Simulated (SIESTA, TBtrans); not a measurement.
# Green-function transport: 9 atomic layers of GaAs(001), As-terminated, between Pd(100) leads (relaxed at zero bias, lead layers held)

Which level of theory is enough for the transmission of 9 atomic layers of GaAs(001), As-terminated, between Pd(100) leads (relaxed at zero bias, lead layers held)? The current runs along the third cell vector; the first and last atoms are layers of the leads.

Program: SIESTA 5.4.2 and TBtrans 5.4.2. Level of theory: PBE, numerical atomic orbitals (DZP), PseudoDojo norm-conserving files converted to PSML; other levels are named step by step, in the first sound run; inputs show where later runs differ. Results are calculated unless marked as measured.

In doubt: a PseudoDojo file used here is known to give poor structures and forces, which bears on pressures, cells, forces and phonons.

## Step 1: The starting structure

The cell holds 35 atoms: 26 Pd, 5 As and 4 Ga. Cell: a = 3.940 Å, b = 3.940 Å, c = 39.035 Å, α = 90.0°, β = 90.0°, γ = 90.0°. Regions: left electrode layer, 8 atoms (8 Pd); scattering region, 19 atoms (10 Pd, 5 As and 4 Ga); right electrode layer, 8 atoms (8 Pd). The structure's axis is c.

## Step 2: Relaxation with the leads held

Contact distances set the coupling to the leads, so they are relaxed before any transport step; the lead layers are held so that they stay copies of the electrode cell.

RELAX.fdf

```
SystemLabel RELAX
NumberOfAtoms 35
NumberOfSpecies 3
%block ChemicalSpeciesLabel
  1 46 Pd
  2 33 As
  3 31 Ga
%endblock ChemicalSpeciesLabel
LatticeConstant 1.0 Ang
%block LatticeVectors
  3.940000 0.000000 0.000000
  0.000000 3.940000 0.000000
  0.000000 0.000000 39.035142
%endblock LatticeVectors
AtomicCoordinatesFormat Ang
%block AtomicCoordinatesAndAtomicSpecies
  0.000000 0.000000 0.985000 1
  1.970000 1.970000 0.985000 1
  1.970000 0.000000 2.955000 1
  0.000000 1.970000 2.955000 1
  0.000000 0.000000 4.925000 1
  1.970000 1.970000 4.925000 1
  1.970000 0.000000 6.895000 1
  0.000000 1.970000 6.895000 1
  0.000000 0.000000 8.865000 1
  1.970000 1.970000 8.865000 1
  1.970000 0.000000 10.835000 1
  0.000000 1.970000 10.835000 1
  0.000000 0.000000 12.622372 2
  1.970000 0.000000 14.099922 3
  1.970000 1.970000 15.577472 2
  0.000000 1.970000 17.055021 3
  0.000000 0.000000 18.532571 2
  1.970000 0.000000 20.010121 3
  1.970000 1.970000 21.487670 2
  0.000000 1.970000 22.965220 3
  0.000000 0.000000 24.442770 2
  1.970000 0.000000 26.230142 1
  0.000000 1.970000 26.230142 1
  0.000000 0.000000 28.200142 1
  1.970000 1.970000 28.200142 1
  1.970000 0.000000 30.170142 1
  0.000000 1.970000 30.170142 1
  0.000000 0.000000 32.140142 1
  1.970000 1.970000 32.140142 1
  1.970000 0.000000 34.110142 1
  0.000000 1.970000 34.110142 1
  0.000000 0.000000 36.080142 1
  1.970000 1.970000 36.080142 1
  1.970000 0.000000 38.050142 1
  0.000000 1.970000 38.050142 1
%endblock AtomicCoordinatesAndAtomicSpecies
XC.Functional GGA
XC.Authors PBE
PAO.BasisSize DZP
PAO.EnergyShift 0.01 Ry
PAO.SplitNorm 0.15
Mesh.Cutoff 200 Ry
ElectronicTemperature 1200 K
Spin non-polarized
MaxSCFIterations 100
SCF.MustConverge false
SCF.DM.Tolerance 0.001
SCF.H.Tolerance 0.01 eV
SCF.Mixer.Method Pulay
SCF.Mixer.Weight 0.1
SCF.Mixer.History 8
WriteMullikenPop 1
%block kgrid.MonkhorstPack
  4 0 0 0.0
  0 4 0 0.0
  0 0 1 0.0
%endblock kgrid.MonkhorstPack
Diag.ParallelOverK true
MD.TypeOfRun Broyden
MD.Steps 14
MD.MaxForceTol 0.1 eV/Ang
MD.MaxDispl 0.15 Ang
Geometry.Must.Converge false
WriteForces true
WriteMDXmol true
%block Geometry.Constraints
  atom [1 -- 8]
  atom [28 -- 35]
%endblock Geometry.Constraints
```

Launch:

```bash
> OMP_NUM_THREADS=1 mpirun -n 4 siesta RELAX.fdf > relax.out
```

The log of the run:

```text
[set-up: chosen lines alone; mixer, timer, moment and ruler lines and repeats of a warning are left out throughout]
                           *  WELCOME TO SIESTA  *
reinit: Reading from file RELAX.fdf
reinit: System Label: RELAX
Semicore shell(s) with  8 electrons included in the valence for Pd
Semicore shell(s) with 10 electrons included in the valence for As
Semicore shell(s) with 10 electrons included in the valence for Ga
%block PAO.Basis                 # Define Basis set
# WARNING: This information might be incomplete!
Pd                    5                    # Species label, number of l-shells
 n=4   0   1                         # n, l, Nzeta
   2.568
   1.000
 n=5   0   2                         # n, l, Nzeta
   7.504      5.540
   1.000      1.000
 n=4   1   1                         # n, l, Nzeta
   2.914
   1.000
 n=5   1   1                         # n, l, Nzeta
   7.504
   1.000
 n=4   2   2                         # n, l, Nzeta
   4.908      3.224
   1.000      1.000
As                    4                    # Species label, number of l-shells
 n=4   0   2                         # n, l, Nzeta
   4.878      3.442
   1.000      1.000
 n=4   1   2                         # n, l, Nzeta
   6.330      4.543
   1.000      1.000
 n=3   2   1                         # n, l, Nzeta
   2.547
   1.000
 n=4   2   1                         # n, l, Nzeta
   6.330
   1.000
Ga                    4                    # Species label, number of l-shells
 n=4   0   2                         # n, l, Nzeta
   5.761      4.135
   1.000      1.000
 n=4   1   2                         # n, l, Nzeta
   7.969      5.866
   1.000      1.000
 n=3   2   1                         # n, l, Nzeta
   3.094
   1.000
 n=4   2   1                         # n, l, Nzeta
   7.969
   1.000
%endblock PAO.Basis
siesta: System type = bulk
initatomlists: Number of atoms, orbitals, and projectors:     35   656   630
redata: Spin configuration                          = none
redata: Mesh Cutoff                                 =   200.0000 Ry
redata: Max. number of SCF Iter                     =      100
Total number of electrons:   595.000000
siesta: k-grid: Number of k-points = 11
  [ 1 -- 8 ]
  [ 28 -- 35 ]
                        Begin Broyden opt. move =      0
Attempting to read DM from file... Failed...
InitMesh: MESH = 36 x 36 x 360 = 466560
InitMesh: Mesh cutoff (required, used) =   200.000   230.736 Ry
[...]
iscf     Eharris(eV)        E_KS(eV)     FreeEng(eV)     dDmax    Ef(eV) dHmax(eV)
   scf:    1  -117949.410412  -118403.175942  -118404.757479  1.025044 -4.731119 89.464107
   scf:    2   225103.496848    -6611.753971    -6612.938475  4.715963 -0.364620**********
   scf:    3  -105982.526076  -117797.947143  -117799.102163  4.676764 -3.979915171.732250
   scf:    4  -118679.541964  -118551.970687  -118553.590143  0.275229 -4.662497 37.199537
   scf:    5  -118548.038101  -118552.224001  -118553.851010  0.024322 -4.671002 35.251342
   scf:    6  -118549.394639  -118553.474618  -118555.102308  0.012112 -4.672212 34.580710
   scf:    7  -118570.745661  -118574.662373  -118576.294948  0.074317 -4.718801  8.882554
   scf:    8  -118575.799208  -118575.566007  -118577.195837  0.008728 -4.722734 10.985898
   scf:    9  -118568.830379  -118573.986675  -118575.617511  0.025098 -4.741197 13.003671
   scf:   10  -118573.039634  -118575.684828  -118577.327351  0.046612 -4.790972 12.390090
   scf:   11  -118561.643954  -118574.863758  -118576.501758  0.040326 -4.828583 15.190891
   scf:   12  -118578.118635  -118578.451281  -118580.085768  0.019489 -4.828180  1.356079
[... 101 or more further cycles, with the geometry moves between them ...]
   scf:    8  -118578.962972  -118578.959100  -118580.524642  0.001847 -4.821675  0.453939
   scf:    9  -118578.957119  -118578.961634  -118580.527223  0.000800 -4.821398  0.259152
   scf:   10  -118578.961708  -118578.962723  -118580.528533  0.000560 -4.821156  0.095234
   scf:   11  -118578.960445  -118578.962032  -118580.528172  0.000453 -4.820485  0.177561
   scf:   12  -118578.962758  -118578.962788  -118580.528882  0.000290 -4.820622  0.052721
   scf:   13  -118578.962300  -118578.962601  -118580.528996  0.000389 -4.820350  0.022374
   scf:   14  -118578.962683  -118578.962650  -118580.529012  0.000064 -4.820414  0.015247
   scf:   15  -118578.962551  -118578.962607  -118580.529027  0.000193 -4.820392  0.015217
   scf:   16  -118578.962472  -118578.962548  -118580.529031  0.000093 -4.820356  0.018213
   scf:   17  -118578.962523  -118578.962546  -118580.529033  0.000064 -4.820361  0.016499
   scf:   18  -118578.962462  -118578.962511  -118580.529040  0.000109 -4.820334  0.015493
   scf:   19  -118578.962502  -118578.962510  -118580.529045  0.000037 -4.820333  0.005671
SCF Convergence by DM+H criterion
max |DM_out - DM_in|         :     0.0000374071
max |H_out - H_in|      (eV) :     0.0056707035
SCF cycle converged after 19 iterations
[...]
siesta: E_KS(eV) =          -118578.9625
[...]
Max    0.085145    constrained
[...]
outcoor: Relaxed atomic coordinates (Ang):
[...]
siesta: Final energy (eV):
siesta:  Band Struct. =  -18276.082596
siesta:       Kinetic =   49331.338700
siesta:       Hartree =  141309.336143
siesta:         Edftu =       0.000000
siesta:       Eso     =       0.000000
siesta:    Ext. field =       0.000000
siesta:         Exch. =  -19342.324919
siesta:         Corr. =   -1133.459744
siesta:     Bulk bias =       0.000000
siesta:   Exch.-corr. =  -20475.784663
siesta:  Ion-electron = -334199.738183
siesta:       Ion-ion =   45455.885493
siesta:       Ekinion =       0.000000
siesta: D3 dispersion =       0.000000
siesta:         Total = -118578.962510
siesta:         Fermi =      -4.820333
[...]
WARNING: BASIS_ENTHALPY and BASIS_HARRIS_ENTHALPY files are deprecated. They will be removed in future releases.
[...]
Job completed
Job completed
```

It took 13 min on 4 MPI ranks of Arm Neoverse V1, shared host; peak memory 1.4 GiB.

Relaxation path:

```csv
step,energy less that of the first step (eV)
1,0.0000
2,-0.1734
3,-0.4593
4,-0.4360
```

The atoms that moved most (Å):

```csv
atom,dx,dy,dz,length
As13,0.000,0.000,-0.141,0.141
As21,0.000,0.000,0.141,0.141
Pd22,0.000,0.000,-0.102,0.102
Pd12,0.000,0.000,0.101,0.101
Pd9,0.000,0.000,0.028,0.028
Pd24,0.000,0.000,-0.028,0.028
Pd11,0.000,0.000,-0.021,0.021
Pd23,0.000,0.000,0.020,0.020
```

Final coordinates:

```xyz
35
Lattice="3.9400 0.0000 0.0000 0.0000 3.9400 0.0000 0.0000 0.0000 39.0351" Properties=species:S:1:pos:R:3 pbc="T T T"
Pd    0.0000    0.0000    0.9850
Pd    1.9700    1.9700    0.9850
Pd    1.9700    0.0000    2.9550
Pd    0.0000    1.9700    2.9550
Pd    0.0000    0.0000    4.9250
Pd    1.9700    1.9700    4.9250
Pd    1.9700    0.0000    6.8950
Pd    0.0000    1.9700    6.8950
Pd    0.0000    0.0000    8.8933
Pd    1.9700    1.9700    8.8512
Pd    1.9700    0.0000   10.8139
Pd    0.0000    1.9700   10.9360
As    0.0000    0.0000   12.4810
Ga    1.9700    0.0000   14.1127
As    1.9700    1.9700   15.5868
Ga    0.0000    1.9700   17.0664
As    0.0000    0.0000   18.5330
Ga    1.9700    0.0000   19.9991
As    1.9700    1.9700   21.4788
Ga    0.0000    1.9700   22.9527
As    0.0000    0.0000   24.5836
Pd    1.9700    0.0000   26.1286
Pd    0.0000    1.9700   26.2504
Pd    0.0000    0.0000   28.1723
Pd    1.9700    1.9700   28.2150
Pd    1.9700    0.0000   30.1791
Pd    0.0000    1.9700   30.1668
Pd    0.0000    0.0000   32.1401
Pd    1.9700    1.9700   32.1401
Pd    1.9700    0.0000   34.1101
Pd    0.0000    1.9700   34.1101
Pd    0.0000    0.0000   36.0801
Pd    1.9700    1.9700   36.0801
Pd    1.9700    0.0000   38.0501
Pd    0.0000    1.9700   38.0501
```

Numbers from this step:

| Item | Value |
| --- | --- |
| free energy | -118580.5290 eV |
| Fermi energy | -4.820 eV |
| orbitals | 656 |
| largest force component on a free atom | 0.08514 eV/Å |
| geometry steps | 5 |

The path lists 4 of the run's 5 geometries; the energy of the last one is missing from the table. From the first geometry to the last the energy changes by -0.469 eV.

## Step 3: One principal layer of the lead

This step: PBE, numerical atomic orbitals (DZP), PseudoDojo norm-conserving files converted to PSML; periodic bulk run (SIESTA 5.4.2).

System of this step: principal layer of the lead. The cell holds 8 atoms: 8 Pd. Its edges and angles: a = 3.940 Å, b = 3.940 Å, c = 7.880 Å, α = 90.0°, β = 90.0°, γ = 90.0°. The structure's axis is c.

The half-infinite leads enter through self-energies, which come from the Hamiltonian of one bulk principal layer. This run also gives the lead's Fermi level, to which the junction is matched.

ELEC.fdf

```
SystemLabel ELEC
NumberOfAtoms 8
NumberOfSpecies 3
%block ChemicalSpeciesLabel
  1 46 Pd
  2 33 As
  3 31 Ga
%endblock ChemicalSpeciesLabel
LatticeConstant 1.0 Ang
%block LatticeVectors
  3.940000 0.000000 0.000000
  0.000000 3.940000 0.000000
  0.000000 0.000000 7.880000
%endblock LatticeVectors
AtomicCoordinatesFormat Ang
%block AtomicCoordinatesAndAtomicSpecies
  0.000000 0.000000 0.985000 1
  1.970000 1.970000 0.985000 1
  1.970000 0.000000 2.955000 1
  0.000000 1.970000 2.955000 1
  0.000000 0.000000 4.925000 1
  1.970000 1.970000 4.925000 1
  1.970000 0.000000 6.895000 1
  0.000000 1.970000 6.895000 1
%endblock AtomicCoordinatesAndAtomicSpecies
XC.Functional GGA
XC.Authors PBE
PAO.BasisSize DZP
PAO.EnergyShift 0.01 Ry
PAO.SplitNorm 0.15
Mesh.Cutoff 300 Ry
ElectronicTemperature 300 K
Spin non-polarized
MaxSCFIterations 200
SCF.MustConverge true
SCF.DM.Tolerance 0.0001
SCF.H.Tolerance 0.001 eV
SCF.Mixer.Method Pulay
SCF.Mixer.Weight 0.05
SCF.Mixer.History 10
WriteMullikenPop 1
%block kgrid.MonkhorstPack
  8 0 0 0.0
  0 8 0 0.0
  0 0 12 0.0
%endblock kgrid.MonkhorstPack
Diag.ParallelOverK true
TS.HS.Save true
TS.DE.Save true
```

Launch:

```bash
> OMP_NUM_THREADS=1 mpirun -n 4 siesta ELEC.fdf > periodic.lead.out
```

The log of the run:

```text
[set-up: chosen lines alone; mixer, timer, moment and ruler lines and repeats of a warning are left out throughout]
                           *  WELCOME TO SIESTA  *
reinit: Reading from file ELEC.fdf
reinit: System Label: ELEC
Semicore shell(s) with  8 electrons included in the valence for Pd
Semicore shell(s) with 10 electrons included in the valence for As
Semicore shell(s) with 10 electrons included in the valence for Ga
%block PAO.Basis                 # Define Basis set
# WARNING: This information might be incomplete!
Pd                    5                    # Species label, number of l-shells
 n=4   0   1                         # n, l, Nzeta
   2.568
   1.000
 n=5   0   2                         # n, l, Nzeta
   7.504      5.540
   1.000      1.000
 n=4   1   1                         # n, l, Nzeta
   2.914
   1.000
 n=5   1   1                         # n, l, Nzeta
   7.504
   1.000
 n=4   2   2                         # n, l, Nzeta
   4.908      3.224
   1.000      1.000
As                    4                    # Species label, number of l-shells
 n=4   0   2                         # n, l, Nzeta
   4.878      3.442
   1.000      1.000
 n=4   1   2                         # n, l, Nzeta
   6.330      4.543
   1.000      1.000
 n=3   2   1                         # n, l, Nzeta
   2.547
   1.000
 n=4   2   1                         # n, l, Nzeta
   6.330
   1.000
Ga                    4                    # Species label, number of l-shells
 n=4   0   2                         # n, l, Nzeta
   5.761      4.135
   1.000      1.000
 n=4   1   2                         # n, l, Nzeta
   7.969      5.866
   1.000      1.000
 n=3   2   1                         # n, l, Nzeta
   3.094
   1.000
 n=4   2   1                         # n, l, Nzeta
   7.969
   1.000
%endblock PAO.Basis
siesta: System type = bulk
initatomlists: Number of atoms, orbitals, and projectors:      8   152   144
redata: Spin configuration                          = none
redata: Mesh Cutoff                                 =   300.0000 Ry
redata: Max. number of SCF Iter                     =      200
Total number of electrons:   144.000000
siesta: k-grid: Number of k-points = 424
Attempting to read DM from file... Failed...
InitMesh: MESH = 48 x 48 x 90 = 207360
InitMesh: Mesh cutoff (required, used) =   300.000   360.524 Ry
[...]
iscf     Eharris(eV)        E_KS(eV)     FreeEng(eV)     dDmax    Ef(eV) dHmax(eV)
   scf:    1   -29450.066745   -29485.292289   -29485.331885  0.466571 -4.824968  2.659064
   scf:    2   -29486.029108   -29485.668582   -29485.708199  0.018758 -4.911695  2.321378
   scf:    3   -29487.309479   -29486.851105   -29486.894308  0.125806 -5.512921  0.027051
   scf:    4   -29486.844147   -29486.848242   -29486.892102  0.005801 -5.543916  0.088212
   scf:    5   -29486.850481   -29486.850116   -29486.894755  0.006351 -5.534620  0.002425
   scf:    6   -29486.848281   -29486.849373   -29486.894194  0.002843 -5.549142  0.050518
   scf:    7   -29486.850560   -29486.850156   -29486.894755  0.002949 -5.534422  0.003205
   scf:    8   -29486.850127   -29486.850142   -29486.894756  0.000171 -5.535401  0.000379
mix: Pulay -- inversion failed, > SVD [rank/size] 4 / 7
   scf:    9   -29486.850152   -29486.850147   -29486.894757  0.000037 -5.535517  0.000171
SCF Convergence by DM+H criterion
max |DM_out - DM_in|         :     0.0000367673
max |H_out - H_in|      (eV) :     0.0001705823
SCF cycle converged after 9 iterations
[...]
siesta: E_KS(eV) =           -29486.8501
[...]
Max    0.006461    constrained
[...]
siesta: Final energy (eV):
siesta:  Band Struct. =   -4726.571936
siesta:       Kinetic =    9874.526635
siesta:       Hartree =    5747.681278
siesta:         Edftu =       0.000000
siesta:       Eso     =       0.000000
siesta:    Ext. field =       0.000000
siesta:         Exch. =   -4340.853594
siesta:         Corr. =    -261.008606
siesta:     Bulk bias =       0.000000
siesta:   Exch.-corr. =   -4601.862201
siesta:  Ion-electron =  -22291.705460
siesta:       Ion-ion =  -18215.490399
siesta:       Ekinion =       0.000000
siesta: D3 dispersion =       0.000000
siesta:         Total =  -29486.850147
siesta:         Fermi =      -5.535517
[...]
WARNING: BASIS_ENTHALPY and BASIS_HARRIS_ENTHALPY files are deprecated. They will be removed in future releases.
[...]
Mulliken Atomic Populations:
Atom #   charge [q] valence [e]  Species
     1     0.000000   18.000000  Pd
     2     0.000000   18.000000  Pd
     3     0.000000   18.000000  Pd
     4     0.000000   18.000000  Pd
     5    -0.000000   18.000000  Pd
     6    -0.000000   18.000000  Pd
     7    -0.000000   18.000000  Pd
     8    -0.000000   18.000000  Pd
--------------------
 Total    -0.000000
[...]
Job completed
Job completed
```

It took 34 s on 4 MPI ranks; peak memory 0.89 GiB.

Numbers from this step:

```yaml
free_energy: -29486.8948 eV
fermi_energy: -5.536 eV
orbitals: 152
largest_coupling_past_the_next_principal_layer: 0 eV
```

SIESTA lists orbital radii in bohr. The longest on the lead's atoms, 7.50 bohr, is 3.97 Å, so two such orbitals overlap up to 7.94 Å; the nearest atoms of layers two apart are 10.05 Å apart. The projectors of the pseudopotentials let the Hamiltonian reach a little farther than the overlap.

A principal layer may touch only the next one. The stored Hamiltonian has no element past the next layer.

(Part 1 of 3 ends here.)

[Logs are printed without paths, hosts, clocks, repeated set-up lines and the standing remarks that a program may print on its own settings, such as how far it seeks lower states.]

[Hosts, paths, dates, database ids (printed as entryN), source tags and the programs' standing remarks are cut or masked in the printed files.]

[The hand estimate by Mott's formula is printed only where it lies within 25 % of the full integral.]
